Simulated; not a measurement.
# GaN (honeycomb monolayer): the gap up the ladder of methods, part 2 of 2

Wanted: a ladder of band gaps for GaN (honeycomb monolayer), from density functionals to G0W0.

Density functionals, hybrids and G0W0, plane waves, PAW. Known limits of the many-body steps: finite bands, screening cutoff and k mesh; no spin-orbit coupling in G0W0; d shells not analysed; screening cutoff under 40 eV in some runs; crude mesh.

So far. Step 5 (HSE06 on the 9×9×1 mesh): Over mesh and listed points the gap is 3.407 eV, from k = (0.333, 0.333, 0.000) to k = Γ. The least direct gap found is 3.654 eV, at k = Γ. HSE06 against PBE: 3.407 − 2.155 = +1.252 eV, with the same mesh, files and cutoff, and both edges at the same k points. The program's warnings for this run: structure snapped to symmetry. Step 6 (PBE0 on the 9×9×1 mesh): Over mesh and listed points the gap is 4.127 eV, from k = (0.333, 0.333, 0.000) to k = Γ.

In doubt: masses and optical values from hybrid runs of this build are listed as unsure (step 8), which bears on the screening that GW takes from such a start.

## Step 7: G0W0@PBE, 9×9×1 mesh, 543 empty bands, screening to 110 eV, PAW set soft_1 files

G0W0 replaces the xc potential by a self-energy built once from the orbitals of the start. Levels are corrected in the window of bands that the input names, at points of the mesh.

This step: G0W0 on PBE, plane waves, PAW; PAW set soft_1.

File input.yaml:

```yaml
crystal:
  lattice:
    - [3.2121602344, 0.0, 0.0]
    - [-1.6060801172, 2.781812364, 0.0]
    - [0.0, 0.0, 23.2]
  atoms:
    - { symbol: Ga, position: [0.3333333333, 0.6666666667, 0.4999998985] }
    - { symbol: "N", position: [0.6666666667, 0.3333333333, 0.5000001015] }
  periodic: [true, true, false]
kpoints:
  mp_grid: { grid: [9, 9, 1] }
hamiltonian:
  xc: pbe
  pseudopotentials: { kind: paw, paw: { folder: soft_1 } }
scf:
  occupations: { method: fixed }
  convergence: { dr2_threshold: 1.0e-10 }
gw:
  n_empty_bands: 543
  ecut_chi: 110.0
  qp_bands: [v2, c2]
  qp_kpoints: band_edges
  screening: { model: contour_deformation }
```

Started as:

```
dft run input.yaml --threads 3 --pin off --max-ram 92160MiB --backend cuda --events-out ev --progress --plain --runs-dir out --devices 1 --max-vram 13GiB
```

Numbers of over 12 decimals in the logs are rounded to 6 here.

The program printed:

```text
[...]
GPUs: using 1 of 1 available (devices: 1).
[...]
GPU FFT provider: cuFFT
GPU libraries: cuBLAS 13.8.2, cuFFT 12.4.0, cuSOLVER 12.3.4
Crystal: 2 atoms, lattice volume = 207.307 Å³
Basis set: ecut = 420 eV, 4085 PW (Γ)
Bands: 13, of which v1, the nominal top of the filled ones, is band 9 counted from 1 (8 counted from 0)
Symmetry: 12 space group operations
[...]
1    11     -0.3595    -2.5770    -1.5535    -4.7098  0.8664     0.2252     0.2197  root
[...]
11     8     -9.5341   -20.0918     3.6091   -15.2597  0.7036   -10.8335   -10.7572  root
    11     9     -5.2940   -21.0769     2.8851   -17.0944  0.7359    -6.4244    -6.3913  root
    11    10     -0.2256    -5.2395    -3.5395    -9.6559  0.7979     0.6709     0.6512  root
    11    11      2.0871    -9.4951    -4.5185   -15.3101  0.7318     3.4640     3.3836  root
[key lines of the parts left out:]
SCF converged after 12 iterations
Free energy (F): -4167.211753 eV
Fermi energy:    -5.293962 eV
```

The job ended after 31 s (1 × NVIDIA H100 80GB HBM3 (shared by 6 runs) with 3 threads of AMD EPYC 7R13 (Zen 3), shared host; peak memory 2.3 GiB).

Numbers from this step:

```yaml
bands_summed: 552
plane_waves_in_the_screening_matrix: 549
g0w0_gap_over_the_corrected_points: 4.248 eV
k_of_the_valence_top: 0.3333, 0.3333, 0
k_of_the_conduction_bottom: 0, 0, 0
starting_gap_on_the_mesh: 2.156 eV
z_at_the_valence_top: 0.7359
z_at_the_conduction_bottom: 0.8112
least_direct_g0w0_gap_over_the_corrected_points: 4.551 eV
```

Over 8 of 12 irreducible mesh points the G0W0 gap is 4.248 eV, from k = (0.333, 0.333, 0.000) to k = Γ. The PBE gap of this run on the mesh is 2.156 eV. The two states that bound the G0W0 gap lie that far apart at the start, so the correction of the gap is 4.248 − 2.156 = +2.092 eV. The program's warnings for this run: structure snapped to symmetry.

## Step 8: G0W0@HSE06, 9×9×1 mesh, 252 empty bands, screening to 66 eV, PAW set soft_1 files

This step: G0W0 on HSE06, plane waves, PAW; PAW set soft_1.

input.yaml, the sections that differ from step 7:

```yaml
hamiltonian:
  xc: hse06
  pseudopotentials: { kind: paw, paw: { folder: soft_1 } }
scf:
  occupations: { method: fixed }
gw:
  n_empty_bands: 252
  ecut_chi: 66.0
  qp_bands: [v2, c2]
  qp_kpoints: band_edges
  screening: { model: contour_deformation }
# crystal, kpoints: as in step 7
```

The program printed:

```text
[...]
GPUs: using 1 of 1 available (devices: 1).
[...]
GPU FFT provider: cuFFT
GPU libraries: cuBLAS 13.8.2, cuFFT 12.4.0, cuSOLVER 12.3.4
Crystal: 2 atoms, lattice volume = 207.307 Å³
Basis set: ecut = 420 eV, 4085 PW (Γ)
Bands: 13, of which v1, the nominal top of the filled ones, is band 9 counted from 1 (8 counted from 0)
Symmetry: 12 space group operations
[...]
k-points: 12 of 81 (time reversal used)
[...]
1    10     -1.9336    -7.1707    -2.2391   -10.3726  0.8563    -0.9614    -0.9708  root
     1    11     -0.1454    -1.6531    -1.0492    -3.1780  0.9168     0.3320     0.3303  root
[...]
11     8    -10.4642   -20.1508     3.1661   -16.4111  0.7611   -11.0457   -11.0379  root
    11     9     -6.0042   -20.9206     2.6679   -17.7640  0.7869    -6.4962    -6.4928  root
    11    10      0.4018    -4.8165    -3.0248    -8.7309  0.8417     1.3022     1.2914  root
    11    11      3.0493    -8.3475    -3.5247   -13.0830  0.7938     4.2970     4.2602  root
[key lines of the parts left out:]
Free energy (F): -4167.594162 eV
Fermi energy:    -6.004155 eV
```

Run time: 45 s. Hardware: 1 × NVIDIA H100 80GB HBM3 (shared by 6 runs) with 3 threads; peak memory 1.8 GiB; 49 s of CPU time.

Numbers from this step:

```yaml
bands_summed: 261
plane_waves_in_the_screening_matrix: 247
g0w0_gap_over_the_corrected_points: 4.864 eV
k_of_the_valence_top: 0.3333, 0.3333, 0
k_of_the_conduction_bottom: 0, 0, 0
starting_gap_on_the_mesh: 3.407 eV
z_at_the_valence_top: 0.7869
z_at_the_conduction_bottom: 0.8568
least_direct_g0w0_gap_over_the_corrected_points: 5.044 eV
```

Over 8 of 12 irreducible mesh points the G0W0 gap is 4.864 eV, from k = (0.333, 0.333, 0.000) to k = Γ. The HSE06 gap of this run on the mesh is 3.407 eV. The two states that bound the G0W0 gap lie that far apart at the start, so the correction of the gap is 4.864 − 3.407 = +1.457 eV. G0W0@HSE06 against G0W0@PBE with 261 bands (a further run, in the table below): 4.864 − 4.132 = +0.732 eV, with the same mesh, files and cutoffs, and both edges at the same k points. The program's warnings for this run: structure snapped to symmetry.

## Step 9: The ladder

Each gap is the least one over the points named; times are wall times on shared hosts, not benchmarks. A G0W0 time includes the run's own self-consistent start. Runs with listed points see these and the mesh alone, so an edge that moves elsewhere is missed. Rows marked * are further runs, not shown as steps, whose inputs differ from the G0W0 step on the same start in the columns given; solver thresholds can differ too.

| level | mesh | files, cutoff | bands summed, screening | points | gap (eV) | valence top | conduction bottom | least direct gap (eV) | time |
| --- | --- | --- | --- | --- | --- | --- | --- | --- | --- |
| PBE | 9×9×1 | soft_1 PAW, 420 eV | - | mesh and path | 2.155 | (0.333, 0.333, 0.000) | Γ | 2.454 | 8.6 s |
| PBE+SOC | 9×9×1 | soft_1 PAW, 420 eV | - | mesh and path | 2.152 | (0.333, 0.333, 0.000) | Γ | 2.449 | 9.2 s |
| r2SCAN | 9×9×1 | soft_1 PAW, 500 eV | - | mesh and listed points | 2.580 | (0.333, 0.333, 0.000) | Γ | 2.826 | 10 s |
| HSE06 | 9×9×1 | soft_1 PAW, 420 eV | - | mesh and listed points | 3.407 | (0.333, 0.333, 0.000) | Γ | 3.654 | 17 s |
| PBE0 | 9×9×1 | soft_1 PAW, 420 eV | - | mesh and listed points | 4.127 | (0.333, 0.333, 0.000) | Γ | 4.356 | 20 s |
| G0W0@PBE* | 9×9×1 | soft_1 PAW, 420 eV | 98, 33 eV | 8 of 12 irreducible mesh points | 4.027 | (0.333, 0.333, 0.000) | Γ | 4.281 | 16 s |
| G0W0@PBE* | 9×9×1 | soft_1 PAW, 420 eV | 261, 66 eV | 8 of 12 irreducible mesh points | 4.132 | (0.333, 0.333, 0.000) | Γ | 4.407 | 21 s |
| G0W0@PBE | 9×9×1 | soft_1 PAW, 420 eV | 552, 110 eV | 8 of 12 irreducible mesh points | 4.248 | (0.333, 0.333, 0.000) | Γ | 4.551 | 31 s |
| G0W0@PBE* | 9×9×1 | soft_1 PAW, 420 eV | 1006, 165 eV | 8 of 12 irreducible mesh points | 4.298 | (0.333, 0.333, 0.000) | Γ | 4.627 | 2.1 min |
| G0W0@PBE* | 12×12×1 | soft_1 PAW, 420 eV | 261, 66 eV | 12 of 19 irreducible mesh points | 4.136 | (0.333, 0.333, 0.000) | Γ | 4.407 | 42 s |
| G0W0@PBE* | 3×3×1 | soft_1 PAW, 420 eV | 261, 66 eV | all 3 irreducible mesh points | 3.450 | (0.333, 0.333, 0.000) | Γ | 3.740 | 8.8 s |
| G0W0@HSE06 | 9×9×1 | soft_1 PAW, 420 eV | 261, 66 eV | 8 of 12 irreducible mesh points | 4.864 | (0.333, 0.333, 0.000) | Γ | 5.044 | 45 s |

## Step 10: What came out

- PBE, over mesh and path: 2.155 eV
- PBE+SOC, over mesh and path: 2.152 eV
- r2SCAN, over mesh and listed points: 2.580 eV
- HSE06, over mesh and listed points: 3.407 eV
- PBE0, over mesh and listed points: 4.127 eV
- G0W0@PBE (552 bands, 9×9×1), over 8 of 12 irreducible mesh points: 4.248 eV
- G0W0@HSE06, over 8 of 12 irreducible mesh points: 4.864 eV
- known limits: finite bands, screening cutoff and k mesh; no spin-orbit coupling in G0W0; d shells not analysed; screening cutoff under 40 eV in some runs; crude mesh

**Reading.** The rows run from 2.152 eV (PBE+SOC) to 4.864 eV (G0W0@HSE06). They differ in mesh, plane-wave cutoff, bands and screening cutoff of G0W0 and the points over which the gap was sought as well as in level, so only pairs that share these are like for like. PBE+SOC against PBE: 2.152 − 2.155 = −0.003 eV, with the same mesh, set of files (read in its fully relativistic form for the spin-orbit run) and cutoff, and both edges at the same k points. HSE06 against PBE: 3.407 − 2.155 = +1.252 eV, with the same mesh, files and cutoff, and both edges at the same k points. PBE0 against HSE06: 4.127 − 3.407 = +0.720 eV, with the same mesh, files and cutoff, and both edges at the same k points. G0W0@HSE06 against G0W0@PBE with 261 bands: 4.864 − 4.132 = +0.732 eV, with the same mesh, files and cutoffs, and both edges at the same k points. G0W0@PBE (552 bands, 9×9×1) moves the gap of its own start on the mesh by 4.248 − 2.156 = +2.092 eV, between the same two levels. Both edges that PBE shows over mesh and path lie at k points where levels were corrected. Levels at other points were not corrected, so a lower G0W0 gap elsewhere in the zone is not ruled out. G0W0@HSE06 moves the gap of its own start on the mesh by 4.864 − 3.407 = +1.457 eV, between the same two levels. Both edges that HSE06 shows over mesh and listed points lie at k points where levels were corrected. Levels at other points were not corrected, so a lower G0W0 gap elsewhere in the zone is not ruled out. What spin-orbit coupling does to the G0W0 levels was not computed, so no sum with the G0W0 gap is formed. For G0W0@PBE: from 98 bands and 33 eV to 1006 bands and 165 eV the gap moves by 4.298 − 4.027 = +0.271 eV (rung by rung 4.027, 4.132, 4.248, 4.298 eV); bands and screening cutoff rise together, so their parts are not told apart. A line in one over the bands through the two highest rungs gives 4.298 + (4.298 − 4.248) × 552 / (1006 − 552) = 4.359 eV, and through the pair below 4.248 + (4.248 − 4.132) × 261 / (552 − 261) = 4.352 eV. The two agree within 0.03 eV and the same two states bound the gap in each rung, so 4.359 eV is taken as an estimate of the limit on this mesh. The other G0W0 rows are shown at one basis each (261 bands), so their distance from the limit is not known here. With the 12×12×1 mesh in place of the 9×9×1 mesh and all else as in the G0W0@PBE row with 261 bands, the gap differs by 4.136 − 4.132 = +0.004 eV, and that of the start by 2.156 − 2.155 = +0.001 eV. With the 3×3×1 mesh in place of the 9×9×1 mesh and all else as in the G0W0@PBE row with 261 bands, the gap differs by 3.450 − 4.132 = −0.682 eV, and that of the start by 2.124 − 2.155 = −0.031 eV. For G0W0@PBE (552 bands, 9×9×1): the program's warnings for this run: structure snapped to symmetry. For G0W0@HSE06: the program's warnings for this run: structure snapped to symmetry. For the further run with 98 bands on the 9×9×1 mesh, the program warns: structure snapped to symmetry. For the further run with 261 bands on the 9×9×1 mesh, the program warns: structure snapped to symmetry. For the further run with 1006 bands on the 9×9×1 mesh, the program warns: structure snapped to symmetry. For the further run with 261 bands on the 12×12×1 mesh, the program warns: structure snapped to symmetry. For the further run with 261 bands on the 3×3×1 mesh, the program warns: structure snapped to symmetry. The G0W0 runs are scalar-relativistic. One-shot GW is known to converge slowly in bands for compounds with shallow d shells. The cell holds Ga; the filling of the d shell and its place against the gap were not analysed here. G0W0 is shown with one set of atomic data (soft_1 PAW), so the error from the files is not known here. A screening cutoff under 40 eV is crude: G0W0@PBE with 98 bands at 33 eV. The 3×3×1 mesh is crude for this cell: the images of its supercell lie only 10 Å apart.

[Paths, hosts, dates, memory and timing lines, banners, echoed tables and standing remarks are left out of the program output.]

[Logs are printed without paths, hosts, clocks, repeated set-up lines and the standing remarks that a program may print on its own settings, such as how far it seeks lower states.]

[Runs of the session that timed out or met a known fault of the program may be left out.]

[Cells called generated may have been cut or substituted from an entry of the Crystallography Open Database or the Materials Project.]

[Hosts, paths, dates, database ids (printed as entryN), source tags and the programs' standing remarks are cut or masked in the printed files.]
